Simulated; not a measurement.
## CsSnBr3 (model cell, started as cubic perovskite with Sn in the octahedra): following an unstable mode

Which phase does CsSnBr3 (model cell, started as cubic perovskite with Sn in the octahedra) fall into along its unstable mode, and how much energy does it gain?

Method: DFT PBEsol, scalar-relativistic, plane waves, PAW; PAW set soft_1.

Report form: the programs' logs are mostly left out.

In doubt: the program warns that the response may not be converged on this k-mesh (step 8), which bears on the force constants and all frequencies.

### 1. Starting point

It takes space group Pm-3m (No. 221, cubic). The conventional cell has a = 5.765 Å, b = 5.765 Å, c = 5.765 Å, α = 90.00°, β = 90.00°, γ = 90.00°. Nearest to Cs lie 12 Br at 4.08 Å. Nearest to Sn lie 6 Br at 2.88 Å. Nearest to Br lie 2 Sn at 2.88 Å and 4 Cs at 4.08 Å. Farther neighbours and most contacts between anions are not listed.

### 2. Phonons on a q mesh

The cell comes from relaxations at this level that are not shown. Stability and thermal properties need the whole zone. Linear response on a 2×2×2 q mesh gives force constants as far as a supercell of that size would.

input.yaml reads:

```yaml
crystal:
  lattice:
    - [5.7647668433, 0.0, 0.0]
    - [0.0, 5.7647668433, 0.0]
    - [0.0, 0.0, 5.7647668433]
  atoms:
    - { symbol: Cs, position: [0.0, 0.0, 0.0] }
    - { symbol: Sn, position: [0.5, 0.5, 0.5] }
    - { symbol: Br, position: [0.5, 0.5, 0.0] }
    - { symbol: Br, position: [0.5, 0.0, 0.5] }
    - { symbol: Br, position: [0.0, 0.5, 0.5] }
kpoints:
  mp_grid: { grid: [6, 6, 6] }
hamiltonian:
  xc: pbesol
  pseudopotentials: { kind: paw, paw: { folder: soft_1 }, xc_functional: pbe }
scf:
  occupations: { method: gaussian, width: 0.02 }
output:
  eigenvalues: true
phonons:
  method: dfpt
  qmesh: [2, 2, 2]
  temperatures: { t_max: 1000, t_step: 50 }
  qpath:
    path:
      - [[0.0, 0.0, 0.0], [0.0, 0.5, 0.0], [0.5, 0.5, 0.0], [0.0, 0.0, 0.0], [0.5, 0.5, 0.5], [0.0, 0.5, 0.0]]
      - [[0.5, 0.5, 0.5], [0.5, 0.5, 0.0]]
    npoints: 10
```

On the command line:

```
$ dft run input.yaml --threads 4 --pin off --max-ram 16384MiB --backend cpu --events-out ev --progress --plain --runs-dir out
```

The job ended after 4 min (4 threads of Arm Neoverse V1, shared host; peak memory 1.4 GiB).

Numbers from this step:

```
gap on the k-mesh                                       : 0.2184 eV
volume per atom                                         : 38.32 Å³
sum-rule residual before enforcement                    : 2.42e-5 eV/Å²
lowest frequency on the path                            : -24.09 cm⁻¹
point group                                             : m-3m
highest frequency on the path or at a solved wavevector : 157.7 cm⁻¹
highest optical mode at the zone centre (no LO-TO term) : 67.9 cm⁻¹
lowest optical zone-centre mode                         : 6.04 cm⁻¹
lowest mode on the q mesh (acoustic modes at Γ apart)   : -24.09 cm⁻¹
```

Frequencies (cm⁻¹) solved at each irreducible wavevector; negative means imaginary. Frequencies by wavevector, by row:

| q in reciprocal lattice units | star | mode 1 | mode 2 | mode 3 | mode 4 | mode 13 | mode 14 | mode 15 |
| --- | --- | --- | --- | --- | --- | --- | --- | --- |
| 0 0 0 | 1 | 0 | 0 | 0 | 6 | 67.9 | 67.9 | 67.9 |
| 0 0 -0.5 | 3 | 12.9 | 12.9 | 18.5 | 18.5 | 72.8 | 125.2 | 150.8 |
| 0 -0.5 -0.5 | 3 | -24.1 | 14.7 | 16.2 | 16.2 | 123.7 | 137.8 | 154.7 |
| -0.5 -0.5 -0.5 | 1 | -24.1 | -24.1 | -24.1 | 16.2 | 137.6 | 137.6 | 157.7 |

Interpolated from a 2×2×2 q mesh, with the LO-TO term (at Γ the limit along the path; where Γ stands inside the path, tables give the limit on arrival). The phonon branches at the labelled points (cm⁻¹):

| point | branch 1 | branch 2 | branch 3 | branch 4 | branch 12 | branch 13 | branch 14 | branch 15 |
| --- | --- | --- | --- | --- | --- | --- | --- | --- |
| Γ | 0 | 0 | 0 | 6 | 38 | 68 | 68 | 150 |
| halfway | 10 | 10 | 15 | 15 | 70 | 70 | 87 | 153 |
| X | 13 | 13 | 18 | 18 | 73 | 73 | 125 | 151 |
| halfway | -5 | 14 | 15 | 25 | 92 | 112 | 124 | 152 |
| M | -24 | 15 | 16 | 16 | 124 | 124 | 138 | 155 |
| halfway | 12 | 13 | 19 | 22 | 88 | 91 | 101 | 149 |
| Γ | 0 | 0 | 0 | 6 | 38 | 68 | 68 | 150 |
| halfway | 13 | 14 | 14 | 18 | 92 | 104 | 104 | 147 |
| R | -24 | -24 | -24 | 16 | 124 | 138 | 138 | 158 |
| halfway | -10 | 6 | 15 | 16 | 106 | 117 | 124 | 152 |
| X | 13 | 13 | 18 | 18 | 73 | 73 | 125 | 151 |
| jump to R | -24 | -24 | -24 | 16 | 124 | 138 | 138 | 158 |
| halfway | -24 | -7 | -7 | 16 | 124 | 124 | 138 | 155 |
| M | -24 | 15 | 16 | 16 | 124 | 124 | 138 | 155 |

Symmetry leaves 4 wavevectors to solve. The lowest mode among them, the acoustic zeros apart, lies at q = (0, -0.5, -0.5) and is imaginary, 24.1i cm⁻¹, so the energy falls along it.

### 3. The mode frozen in, largest atomic shift 0 Å

The mode followed lies at q = (0, -0.5, -0.5) with frequency 24.1i cm⁻¹, the softest among the wavevectors solved. At small amplitude the distorted cell has space group no. 127 by a symmetry search on the positions. The undistorted cell that holds it gives the zero of energy on the same k mesh.

System of this step: CsSnBr3 (model cell, started as cubic perovskite with Sn in the octahedra). The structure is cubic, space group Pm-3m (No. 221). Conventional cell: a = 5.765 Å, b = 5.765 Å, c = 5.765 Å, α = 90.00°, β = 90.00°, γ = 90.00°. Nearest to Cs lie 12 Br at 4.08 Å. Nearest to Sn lie 6 Br at 2.88 Å. Nearest to Br lie 2 Sn at 2.88 Å and 4 Cs at 4.08 Å. Br has 2 Sn at 2.88 Å and 4 Cs at 4.08 Å nearest. Farther neighbours and most contacts between anions are not listed.

input.yaml, the sections that differ from step 2:

```yaml
crystal:
  lattice:
    - [-5.7647668433, 0.0, 0.0]
    - [0.0, -5.7647668433, -5.7647668433]
    - [0.0, -5.7647668433, 5.7647668433]
  atoms:
    - { symbol: Cs, position: [0.0, 0.5, 0.5] }
    - { symbol: Cs, position: [0.0, 0.0, 0.0] }
    - { symbol: Sn, position: [0.5, 0.0, 0.5] }
    - { symbol: Sn, position: [0.5, 0.5, 0.0] }
    - { symbol: Br, position: [0.5, 0.25, 0.25] }
    - { symbol: Br, position: [0.5, 0.75, 0.75] }
    - { symbol: Br, position: [0.5, 0.25, 0.75] }
    - { symbol: Br, position: [0.5, 0.75, 0.25] }
    - { symbol: Br, position: [0.0, 0.0, 0.5] }
    - { symbol: Br, position: [0.0, 0.5, 0.0] }
output:
  forces: true
  stress: true
  eigenvalues: true
# kpoints, hamiltonian, scf: as in step 2
# phonons: removed
```

The job ended after 18 s (4 threads; peak memory 1.2 GiB; 69 s of CPU time).

This step gave:

| Quantity | Value |
| --- | --- |
| pressure | -0.03302 GPa |
| gap on the k-mesh | 0.2197 eV |
| energy from the undistorted cell | 0 meV/atom |

The run ends at a pressure of -0.03 GPa.

### 4. The mode frozen in, largest atomic shift 0.45 Å

The atoms are moved along the unstable eigenvector, the largest shift by 0.45 Å, with the cell fixed.

input.yaml, the sections that differ from step 3:

```yaml
crystal:
  lattice:
    - [-5.7647668433, 0.0, 0.0]
    - [0.0, -5.7647668433, -5.7647668433]
    - [0.0, -5.7647668433, 5.7647668433]
  atoms:
    - { symbol: Cs, position: [0.0, 0.5, 0.5] }
    - { symbol: Cs, position: [0.0, 0.0, 0.0] }
    - { symbol: Sn, position: [0.5, 0.0, 0.5] }
    - { symbol: Sn, position: [0.5, 0.5, 0.0] }
    - { symbol: Br, position: [0.5, 0.2109698005, 0.2109698005] }
    - { symbol: Br, position: [0.5, 0.7890301995, 0.7890301995] }
    - { symbol: Br, position: [0.5, 0.2890301995, 0.7109698005] }
    - { symbol: Br, position: [0.5, 0.7109698005, 0.2890301995] }
    - { symbol: Br, position: [0.0, 0.0, 0.5] }
    - { symbol: Br, position: [0.0, 0.5, 0.0] }
# kpoints, hamiltonian, scf, output: as in step 3
```

Elapsed: 18 s, on 4 threads; peak memory 1.2 GiB.

This step gave:

```yaml
pressure: -0.2058 GPa
gap_on_the_k_mesh: 0.4617 eV
energy_from_the_undistorted_cell: -3.171 meV/atom
```

The energy, extrapolated to zero smearing, is -3.17 meV/atom against the undistorted cell.

The run ends at a pressure of -0.21 GPa, with forces up to 0.0031 eV/Å.

### 5. Energy along the mode, all amplitudes (two of the runs are shown above)

An imaginary frequency means negative curvature, so the energy should fall and then rise again as anharmonic terms take over.

Numbers from this step:

* depth at the lowest point sampled: 3.171 meV/atom
* largest atomic shift at that point: 0.45 Å

Table of energy from the parent by largest atomic shift:

| largest atomic shift (Å) | energy from the parent (meV/atom) |
| --- | --- |
| 0.000 | 0 |
| 0.040 | -0.048 |
| 0.080 | -0.192 |
| 0.140 | -0.567 |
| 0.220 | -1.30 |
| 0.320 | -2.34 |
| 0.450 | -3.17 |
| 0.600 | -1.73 |

Displacement at unit largest shift by atom:

| atom | x (Å) | y (Å) | z (Å) | size |
| --- | --- | --- | --- | --- |
| Cs1 | 0.00 | 0.00 | 0.00 | 0.00 |
| Cs2 | 0.00 | 0.00 | 0.00 | 0.00 |
| Sn3 | 0.00 | 0.00 | 0.00 | 0.00 |
| Sn4 | 0.00 | 0.00 | 0.00 | 0.00 |
| Br5 | 0.00 | 1.00 | 0.00 | 1.00 |
| Br6 | 0.00 | -1.00 | 0.00 | 1.00 |
| Br7 | 0.00 | 0.00 | -1.00 | 1.00 |
| Br8 | 0.00 | 0.00 | 1.00 | 1.00 |
| Br9 | 0.00 | 0.00 | 0.00 | 0.00 |
| Br10 | 0.00 | 0.00 | 0.00 | 0.00 |

The lowest of the steps tried is at 0.45 Å, 3.17 meV/atom below the parent; the bottom of the well need not coincide with a step.

### 6. Relaxing from the distorted cell

Starting from the lowest point found, all atoms and the cell are let go, so that strain and other modes of the same symmetry can join in.

input.yaml: that of step 4 with these lines changed.

```diff
@@ -27 +27,6 @@
   eigenvalues: true
+relax:
+  adjacent_minimum: "off"
+  f_tol: 0.002
+  max_steps: 120
+  cell: { stress_tol: 0.03 }
```

It took 1.8 min on 4 threads; peak memory 1.2 GiB; 7.1 min of CPU time.

Relaxation path:

| step | energy less that of the first step (eV) | largest force component (eV/Å) | pressure (GPa) | volume (Å³) |
| --- | --- | --- | --- | --- |
| 1 | 0.0000 | 0.0031 | -0.21 | 383.16 |
| 2 | -0.0080 | 0.0115 | -0.09 | 380.80 |
| 3 | -0.0124 | 0.0180 | 0.02 | 378.47 |
| 4 | -0.0145 | 0.0092 | 0.04 | 377.47 |
| 5 | -0.0149 | 0.0018 | -0.01 | 377.90 |
| 6 | -0.0150 | 0.0005 | 0.00 | 377.53 |
| 7* | -0.0147 | 0.0005 | 0.00 | 377.53 |

Relaxation steps marked * repeat the geometry before them on a plane-wave basis chosen anew for their cell, so energy and pressure can jump there.

The run keeps the 16 symmetry operations that it works with, so distortions that break them were not tested.

| cell as run | before | after | change |
| --- | --- | --- | --- |
| a (Å) | 5.765 | 5.822 | +1.0 % |
| b (Å) | 8.153 | 8.053 | -1.2 % |
| c (Å) | 8.153 | 8.053 | -1.2 % |
| volume (Å³/atom) | 38.32 | 37.75 | -1.5 % |

The atoms that moved most (Å, as changes of fractional coordinates times the final cell):

| atom | dx | dy | dz | length |
| --- | --- | --- | --- | --- |
| Br5 | 0.000 | 0.109 | 0.000 | 0.109 |
| Br7 | 0.000 | 0.000 | -0.109 | 0.109 |
| Br8 | 0.000 | 0.000 | 0.109 | 0.109 |
| Br6 | 0.000 | -0.109 | 0.000 | 0.109 |

This step gave:

- pressure: 0.004438 GPa
- gap on the k-mesh: 0.4121 eV
- volume per atom: 37.75 Å³

The distorted start has space group P4/mbm; the relaxation ends in P4/mbm.

### 7. The new phase in its own primitive cell

The relaxed structure is symmetrised, reduced to its primitive cell and relaxed tightly, as its phonons need.

input.yaml reads:

```yaml
crystal:
  lattice:
    - [8.0530456676, 0.0, 0.0]
    - [0.0, 8.0530456676, 0.0]
    - [0.0, 0.0, 5.8215180553]
  atoms:
    - { symbol: Cs, position: [0.5, 0.0, 0.0] }
    - { symbol: Cs, position: [0.0, 0.5, 0.0] }
    - { symbol: Sn, position: [0.0, 0.0, 0.5] }
    - { symbol: Sn, position: [0.5, 0.5, 0.5] }
    - { symbol: Br, position: [0.2014031353, 0.7014031353, 0.5] }
    - { symbol: Br, position: [0.7985968647, 0.2985968647, 0.5] }
    - { symbol: Br, position: [0.2985968647, 0.2014031353, 0.5] }
    - { symbol: Br, position: [0.7014031353, 0.7985968647, 0.5] }
    - { symbol: Br, position: [0.0, 0.0, 0.0] }
    - { symbol: Br, position: [0.5, 0.5, 0.0] }
kpoints:
  mp_grid: { grid: [6, 6, 6] }
hamiltonian:
  xc: pbesol
  pseudopotentials: { kind: paw, paw: { folder: soft_1 }, xc_functional: pbe }
scf:
  occupations: { method: fixed }
output:
  forces: true
  stress: true
  eigenvalues: true
relax:
  adjacent_minimum: "off"
  f_tol: 0.001
  max_steps: 60
  cell: { stress_tol: 0.01 }
```

Run time: 51 s. Hardware: 4 threads; peak memory 1.2 GiB; 3.3 min of CPU time.

Little changed from the start: no atom moved by 0.005 Å and no cell edge by 0.1 %.

This step gave:

| Item | Value |
| --- | --- |
| pressure | 0.001534 GPa |
| volume per atom | 37.76 Å³ |
| direct gap on mesh | 0.4121 eV |

The largest force component left is 0.26 meV/Å and the pressure is 0.002 GPa, within the tolerances set. The cell now holds 37.76 Å³/atom.

### 8. Modes of the new phase, occupations fixed

A relaxed structure may still be a saddle point, so its zone-centre modes are computed. The response to a homogeneous field gives the Born charges and the dielectric tensor.

input.yaml reads:

```yaml
crystal:
  lattice:
    - [8.0531113314, 0.0, 0.0]
    - [0.0, 8.0531113314, 0.0]
    - [0.0, 0.0, 5.8221684792]
  atoms:
    - { symbol: Cs, position: [0.5, 0.0, 0.0] }
    - { symbol: Cs, position: [0.0, 0.5, 0.0] }
    - { symbol: Sn, position: [0.0, 0.0, 0.5] }
    - { symbol: Sn, position: [0.5, 0.5, 0.5] }
    - { symbol: Br, position: [0.2014182995, 0.7014182995, 0.5] }
    - { symbol: Br, position: [0.7985817005, 0.2985817005, 0.5] }
    - { symbol: Br, position: [0.2985817005, 0.2014182995, 0.5] }
    - { symbol: Br, position: [0.7014182995, 0.7985817005, 0.5] }
    - { symbol: Br, position: [0.0, 0.0, 0.0] }
    - { symbol: Br, position: [0.5, 0.5, 0.0] }
kpoints:
  mp_grid: { grid: [6, 6, 6] }
hamiltonian:
  xc: pbesol
  pseudopotentials: { kind: paw, paw: { folder: soft_1 }, xc_functional: pbe }
scf:
  occupations: { method: fixed }
output:
  eigenvalues: true
phonons:
  method: dfpt
  dielectric: true
  rigid_motions: translations
```

It took 17 min on 4 threads; peak memory 8.7 GiB.

Numbers from this step:

- sum-rule residual before enforcement: 7.66e-5 eV/Å²
- miss of the charge sum rule: 0.04134 e
- estimated error of the dielectric tensor: 0.08504
- estimated error of the Born charges: 0.06272 e
- point group: 4/mmm
- highest optical mode at the zone centre (no LO-TO term): 148.7 cm⁻¹
- lowest optical zone-centre mode: 1.18 cm⁻¹
- mean high-frequency dielectric constant: 6.974
- largest Born charge (third of the trace): 4.851 e
- mean static dielectric constant: 754.1
- top of the zone-centre spectrum with the field: 156.1 cm⁻¹

Without the LO-TO term. Patterns of degenerate modes are one choice out of their space. Modes at Γ, with each element's share of the kinetic energy:

| mode | frequency (cm⁻¹) | symmetry | Cs % | Sn % | Br % |
| --- | --- | --- | --- | --- | --- |
| 1 | 0.0 | acoustic | 27 | 24 | 49 |
| 2 | 0.0 | acoustic | 27 | 24 | 49 |
| 3 | 0.0 | acoustic | 27 | 24 | 49 |
| 4 | 1.2 | Eu | 83 | 2 | 14 |
| 5 | 1.2 | Eu | 83 | 2 | 14 |
| 6 | 16.1 | B1u | 56 | 0 | 44 |
| 7 | 27.9 | Eu | 33 | 6 | 62 |
| 8 | 27.9 | Eu | 33 | 6 | 62 |
| 9 | 36.2 | A1u | 0 | 30 | 70 |
| 10 | 36.6 | Eu | 14 | 1 | 85 |
| 11 | 36.6 | Eu | 14 | 1 | 85 |
| 12 | 38.4 | A1g | 0 | 0 | 100 |
| 13 | 42.5 | A2u | 40 | 11 | 49 |
| 14 | 44.9 | Eu | 19 | 16 | 65 |
| 15 | 44.9 | Eu | 19 | 16 | 65 |
| 16 | 50.4 | A2u | 23 | 26 | 51 |
| 17 | 51.4 | Eg | 0 | 0 | 100 |
| 18 | 51.4 | Eg | 0 | 0 | 100 |
| 19 | 54.3 | Eu | 21 | 1 | 78 |
| 20 | 54.3 | Eu | 21 | 1 | 78 |
| 21 | 59.1 | B1u | 44 | 0 | 56 |
| 22 | 59.5 | A2u | 11 | 38 | 51 |
| 23 | 62.0 | A1u | 0 | 70 | 30 |
| 24 | 62.2 | Eu | 1 | 56 | 43 |
| 25 | 62.2 | Eu | 1 | 56 | 43 |
| 26 | 69.6 | B2g | 0 | 0 | 100 |
| 27 | 121.0 | Eu | 2 | 94 | 4 |
| 28 | 121.0 | Eu | 2 | 94 | 4 |
| 29 | 130.7 | B1g | 0 | 0 | 100 |
| 30 | 148.7 | A2g | 0 | 0 | 100 |

Displacements in mode 6 (16.1 cm⁻¹), the largest set to 1:
```
Cs1  0.00  0.00  1.00
Cs2  0.00  0.00 -1.00
Sn3  0.00  0.00  0.00
Sn4  0.00  0.00  0.00
Br5  0.00  0.00 -0.81
Br6  0.00  0.00 -0.81
Br7  0.00  0.00  0.81
Br8  0.00  0.00  0.81
Br9  0.00  0.00  0.00
Br10 0.00  0.00  0.00
```

Displacements in mode 21 (59.1 cm⁻¹), the largest set to 1:
```
Cs1  0.00  0.00  0.97
Cs2  0.00  0.00 -0.97
Sn3  0.00  0.00  0.00
Sn4  0.00  0.00  0.00
Br5  0.00  0.00  1.00
Br6  0.00  0.00  1.00
Br7  0.00  0.00 -1.00
Br8  0.00  0.00 -1.00
Br9  0.00  0.00  0.00
Br10 0.00  0.00  0.00
```

Optical modes at the zone centre, without and with the macroscopic field of the longitudinal modes; each column is sorted by frequency, so a row need not hold one and the same mode. Modes with and without the field, by row:

| rank among optical modes | no field (cm⁻¹) | q along (1, 0, 0) (cm⁻¹) | q along (0, 0, 1) (cm⁻¹) |
| --- | --- | --- | --- |
| 1 | 1.2 | 1.2 | 1.2 |
| 2 | 1.2 | 5.9 | 1.2 |
| 3 | 16.1 | 16.1 | 16.1 |
| 4 | 27.9 | 27.9 | 27.9 |
| 5 | 27.9 | 28.5 | 27.9 |
| 6 | 36.2 | 36.2 | 36.2 |
| 7 | 36.6 | 36.6 | 36.6 |
| 8 | 36.6 | 37 | 36.6 |
| 9 | 38.4 | 38.4 | 38.4 |
| 10 | 42.5 | 42.5 | 44.2 |
| 11 | 44.9 | 44.9 | 44.9 |
| 12 | 44.9 | 45.1 | 44.9 |
| 13 | 50.4 | 50.4 | 51.4 |
| 14 | 51.4 | 51.4 | 51.4 |
| 15 | 51.4 | 51.4 | 54.3 |
| 16 | 54.3 | 54.3 | 54.3 |
| 17 | 54.3 | 54.6 | 55.2 |
| 18 | 59.1 | 59.1 | 59.1 |
| 19 | 59.5 | 59.5 | 62 |
| 20 | 62 | 62 | 62.2 |
| 21 | 62.2 | 62.2 | 62.2 |
| 22 | 62.2 | 69.6 | 69.6 |
| 23 | 69.6 | 119.6 | 121 |
| 24 | 121 | 121 | 121 |
| 25 | 121 | 130.7 | 130.7 |
| 26 | 130.7 | 148.7 | 147.4 |
| 27 | 148.7 | 156.1 | 148.7 |

Born charge (rows field, columns displacement) (e), principal values of the symmetric part by kind of site:

| atom | atoms with these values | low | middle | high | mean |
| --- | --- | --- | --- | --- | --- |
| Cs1 | 2 | 1.16 | 1.38 | 1.42 | 1.32 |
| Sn3 | 2 | 4.79 | 4.79 | 4.97 | 4.85 |
| Br5 | 4 | -4.79 | -0.63 | -0.57 | -2.00 |
| Br9 | 2 | -5.21 | -0.66 | -0.66 | -2.18 |

In full for Br5:

```
-2.71  2.08  0.00
 2.08 -2.71  0.00
 0.00  0.00 -0.57
```

High-frequency dielectric tensor:

```
6.51 0.00 0.00
0.00 6.51 0.00
0.00 0.00 7.89
```

Static dielectric tensor (ions relaxed, fixed cell):

```
1100    0    0
   0 1100    0
   0    0   63
```

Transverse modes. Infrared lines, with heights relative to the strongest:

| position (cm⁻¹) | lines merged | relative intensity |
| --- | --- | --- |
| 1 | 1 | 1.2 |
| 16 | 1 | 0.0 |
| 28 | 1 | 1.3 |
| 36 | 1 | 0.0 |
| 37 | 1 | 1.1 |
| 38 | 1 | 0.0 |
| 42 | 1 | 10 |
| 45 | 1 | 1.3 |
| 50 | 1 | 26 |
| 51 | 1 | 0.0 |
| 54 | 1 | 4.2 |
| 59 | 1 | 0.0 |
| 60 | 1 | 27 |
| 62 | 2 | 100 |
| 70 | 1 | 0.0 |
| 121 | 1 | 1.6 |
| 131 | 1 | 0.0 |
| 149 | 1 | 0.0 |

Before it was imposed, the acoustic sum rule was missed by 7.7e-5 eV/Å² and the charge sum rule by 0.041 e. The charge miss is large and points to the mesh or the basis. The lowest optical mode is real, 1.2 cm⁻¹.

The log warns of the k mesh: “the force constants stand on the 6×6×6 k-mesh, whose period is 8.06 times the interband length at k = (0.0000, 0.0000, -0.5000), direct gap 0.412 eV, under 14: take them and everything formed from them as unconverged”.

### 9. Results

```json
{
 "unstable mode of the parent": "q = (0, -0.5, -0.5), 24i cm⁻¹",
 "depth at the lowest point sampled": "3.17 meV/atom",
 "largest atomic shift at that point": "0.45 Å",
 "space group reached (within 0.01 Å)": "P4/mbm",
 "energy gained over the parent (first relaxation, on the mesh of the frozen mode)": "4.65 meV/atom",
 "volume per atom, phase reached": "37.8 Å³",
 "gap on the k-mesh, phase reached": "0.412 eV",
 "lowest optical zone-centre mode, phase reached": "1.2 cm⁻¹",
 "highest optical mode at the zone centre (no LO-TO term), phase reached": "149 cm⁻¹"
}
```

**Reading.** Along this mode the structure falls into P4/mbm, 4.65 meV/atom below the parent. At the parent's cell the well is 3.171 meV/atom deep on the steps tried, with its lowest point at a shift of 0.45 Å. Relaxing atoms and cell changes the gain by +1.47 meV/atom against the lowest step (energies at zero smearing). The new phase has no imaginary mode at the zone centre of its cell; other wavevectors were not checked. Of the 4 patterns followed to their end from this parent, this one reaches the lowest energy. Another end point lies within 1 meV/atom; how such a difference moves with mesh and cutoff was not tested. Each path keeps the symmetry of its pattern, so a lower phase may lie along a pattern not tried. With the field response the log warns that the k mesh is coarse for the force constants too, so the frequencies may not be converged. An optical mode within 15 cm⁻¹ of zero is at the mercy of small errors in the force constants, and even its sign is uncertain. Spin-orbit coupling is left out, which can matter for the heavy elements here. The PAW files were made for PBE and serve the other functionals too. A phonon run warned that its eigensolver left some bands unconverged in a pass. The starting cell was built on a prototype and not taken from a measurement, so the phase need not exist.

[Logs are printed without paths, hosts, clocks, repeated set-up lines and the standing remarks that a program may print on its own settings, such as how far it seeks lower states.]

[Hosts, paths, dates, database ids (printed as entryN), source tags and the programs' standing remarks are cut or masked in the printed files.]
